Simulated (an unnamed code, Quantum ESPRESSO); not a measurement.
# H (I4/mmm): from the cell to the phonon bands, part 3 of 5

How does H (I4/mmm) vibrate, and is this structure a minimum?

Quantum ESPRESSO 7.5; DFT LDA, scalar-relativistic, plane waves, PseudoDojo norm-conserving pseudopotentials.

So far, lowest frequency on the path (cm⁻¹): step 7 (interpolated phonon bands) -206. Also highest frequency (cm⁻¹): step 7 4131. The relaxed cell has a = 2.812, c = 3.857 Å (conventional setting).

### Step 9. Zone-centre analysis

A rigid shift of the crystal must cost nothing, but grids and finite bases break this; the acoustic sum rule is imposed before the matrix is diagonalised again.

Contents of dynmat.in:

```
&INPUT
  fildyn = 'x.dyn1'
  asr    = 'crystal'
  fileig = 'dynmat.eig'
  lperm  = .true.
/
```

On the command line:

```bash
dynmat.x -in dynmat.in > dynmat.out
```

The log of the run:

```text
[banner, memory and clock lines left out]
Program DYNMAT v.7.5

     Reading Dynamical Matrix from file x.dyn1
     ...Force constants read
     ...epsilon and Z* read
     Acoustic Sum Rule: || Z*(ASR) - Z*(orig)|| =    3.883118E-05
     Acoustic Sum Rule: ||dyn(ASR) - dyn(orig)||=    6.403124E-08
     A direction for q was not specified:TO-LO splitting will be absent

     Polarizability (A^3 units)
     multiply by 0.747249 for Clausius-Mossotti correction
         1.065074    0.000000    0.000000
        -0.000000    1.065074   -0.000000
         0.000000    0.000000    1.563697

     IR activities are in (D/A)^2/amu units

# mode   [cm-1]    [THz]      IR
    1     -0.00   -0.0000    0.0000
    2      0.00    0.0000    0.0000
    3      0.00    0.0000    0.0000
    4    215.11    6.4488    0.0000
    5    215.11    6.4488    0.0000
    6   4071.84  122.0708    0.0000

Electronic dielectric permittivity tensor (relative, adimensional)
         1.877751    0.000000    0.000000
        -0.000000    1.877751   -0.000000
         0.000000    0.000000    2.288678

 ... with zone-center polar mode contributions
         1.877751   -0.000000   -0.000000
        -0.000000    1.877751    0.000000
        -0.000000    0.000000    2.288678
```

Unit eigenvectors of the mass-weighted matrix after the sum rule; no LO-TO term. Modes at Γ:

```csv
mode,frequency (cm⁻¹),symmetry
1,0.0,acoustic
2,0.0,acoustic
3,0.0,acoustic
4,215.1,Eg
5,215.1,Eg
6,4071.8,A1g
```

Displacements in mode 5 (215.1 cm⁻¹), the largest set to 1:
```
H1   1.00  0.00  0.00
H2  -1.00  0.00  0.00
```

Displacements in mode 6 (4071.8 cm⁻¹), the largest set to 1:
```
H1   0.00  0.00  1.00
H2   0.00  0.00 -1.00
```

The rule moves no optical mode by more than 0.1 cm⁻¹.

### Step 10. Sum rules set otherwise (asr no)

Without the rule the raw error of the acoustic modes shows.

Contents of dynmat.in:

```
&INPUT
  fildyn = 'x.dyn1'
  asr    = 'no'
  fileig = 'dynmat.eig'
  lperm  = .true.
/
```

On the command line:

```bash
dynmat.x -in dynmat.in > dynmat.out
```

The log of the run:

```text
[banner, memory and clock lines left out]
Program DYNMAT v.7.5

     Reading Dynamical Matrix from file x.dyn1
     ...Force constants read
     ...epsilon and Z* read
     A direction for q was not specified:TO-LO splitting will be absent

     Polarizability (A^3 units)
     multiply by 0.747249 for Clausius-Mossotti correction
         1.065074    0.000000    0.000000
        -0.000000    1.065074   -0.000000
         0.000000    0.000000    1.563697

     IR activities are in (D/A)^2/amu units

# mode   [cm-1]    [THz]      IR
    1     -0.72   -0.0217    0.0000
    2     -0.72   -0.0217    0.0000
    3      0.63    0.0188    0.0000
    4    215.11    6.4488    0.0000
    5    215.11    6.4488    0.0000
    6   4071.84  122.0708    0.0000

Electronic dielectric permittivity tensor (relative, adimensional)
         1.877751    0.000000    0.000000
        -0.000000    1.877751   -0.000000
         0.000000    0.000000    2.288678

 ... with zone-center polar mode contributions
         1.877751   -0.000000   -0.000000
        -0.000000    1.877751    0.000000
        -0.000000    0.000000    2.288678
```

This step gave:

| Item | Value |
| --- | --- |
| largest acoustic frequency at the zone centre before the sum rule | -0.72 cm⁻¹ |

Zone-centre frequencies as printed; negative means imaginary. Modes:

```csv
mode,frequency (cm⁻¹)
1,-0.72
2,-0.72
3,0.63
4,215.1
5,215.1
6,4072
```

Against the first rule no mode moves by more than 0.8 cm⁻¹.

### Step 11. Sum rules set otherwise (asr simple)

The rule can be imposed in more than one way; the choices should agree where the raw error is small.

Contents of dynmat.in:

```
&INPUT
  fildyn = 'x.dyn1'
  asr    = 'simple'
  fileig = 'dynmat.eig'
  lperm  = .true.
/
```

On the command line:

```bash
dynmat.x -in dynmat.in > dynmat.out
```

The log of the run:

```text
[banner, memory and clock lines left out]
Program DYNMAT v.7.5

     Reading Dynamical Matrix from file x.dyn1
     ...Force constants read
     ...epsilon and Z* read
     A direction for q was not specified:TO-LO splitting will be absent

     Polarizability (A^3 units)
     multiply by 0.747249 for Clausius-Mossotti correction
         1.065074    0.000000    0.000000
        -0.000000    1.065074   -0.000000
         0.000000    0.000000    1.563697

     IR activities are in (D/A)^2/amu units

# mode   [cm-1]    [THz]      IR
    1     -0.00   -0.0000    0.0000
    2      0.00    0.0000    0.0000
    3      0.00    0.0000    0.0000
    4    215.11    6.4489    0.0000
    5    215.11    6.4489    0.0000
    6   4071.84  122.0708    0.0000

Electronic dielectric permittivity tensor (relative, adimensional)
         1.877751    0.000000    0.000000
        -0.000000    1.877751   -0.000000
         0.000000    0.000000    2.288678

 ... with zone-center polar mode contributions
         1.877751    0.000000    0.000000
         0.000000    1.877751    0.000000
         0.000000    0.000000    2.288678
```

Zone-centre frequencies as printed; negative means imaginary. Modes:

```csv
mode,frequency (cm⁻¹)
1,0
2,0
3,0
4,215.1
5,215.1
6,4072
```

Against the first rule no mode moves by more than 0.1 cm⁻¹.

### Step 12. The dispersion under another sum rule (asr simple)

The sum rule corrects the force constants themselves, so it can shift branches at any wavevector, low ones most.

Contents of matdyn.in:

```
&INPUT
  asr              = 'simple'
  flfrc            = 'x.fc'
  flfrq            = 'x.freq'
  flvec            = 'x.modes'
  q_in_band_form   = .true.
  q_in_cryst_coord = .true.
/
13
  0.0000000   0.0000000   0.0000000   8  ! GAMMA
  0.0000000  -0.0000000   0.5000000   8  ! X
  0.2500000   0.2500000   0.2500000   8  ! P
  0.0000000   0.5000000  -0.0000000   8  ! N
  0.0000000   0.0000000   0.0000000   8  ! GAMMA
  0.5000000   0.5000000  -0.5000000   8  ! M
  0.3828390   0.6171610  -0.3828390   1  ! S
 -0.3828390   0.3828390   0.3828390   8  ! S_0
  0.0000000   0.0000000   0.0000000   1  ! GAMMA
  0.0000000  -0.0000000   0.5000000   8  ! X
 -0.2656779   0.2656779   0.5000000   1  ! R
  0.5000000   0.5000000  -0.2656779   8  ! G
  0.5000000   0.5000000  -0.5000000   1  ! M
```

On the command line:

```bash
matdyn.x -in matdyn.in > matdyn.out
```

The log of the run:

```text
[banner, memory and clock lines left out]
Program MATDYN v.7.5

 mass for atomic type   1 not given; uses mass from file x.fc
```

At the labelled points the branches move by no more than 0.1 cm⁻¹.

[end of part 3 of 5]

[Host names and launcher messages were left out of these logs when they were recorded.]

[Logs are printed without paths, hosts, clocks, repeated set-up lines and the standing remarks that a program may print on its own settings, such as how far it seeks lower states.]

[Hosts, paths, dates, database ids (printed as entryN), source tags and the programs' standing remarks are cut or masked in the printed files.]
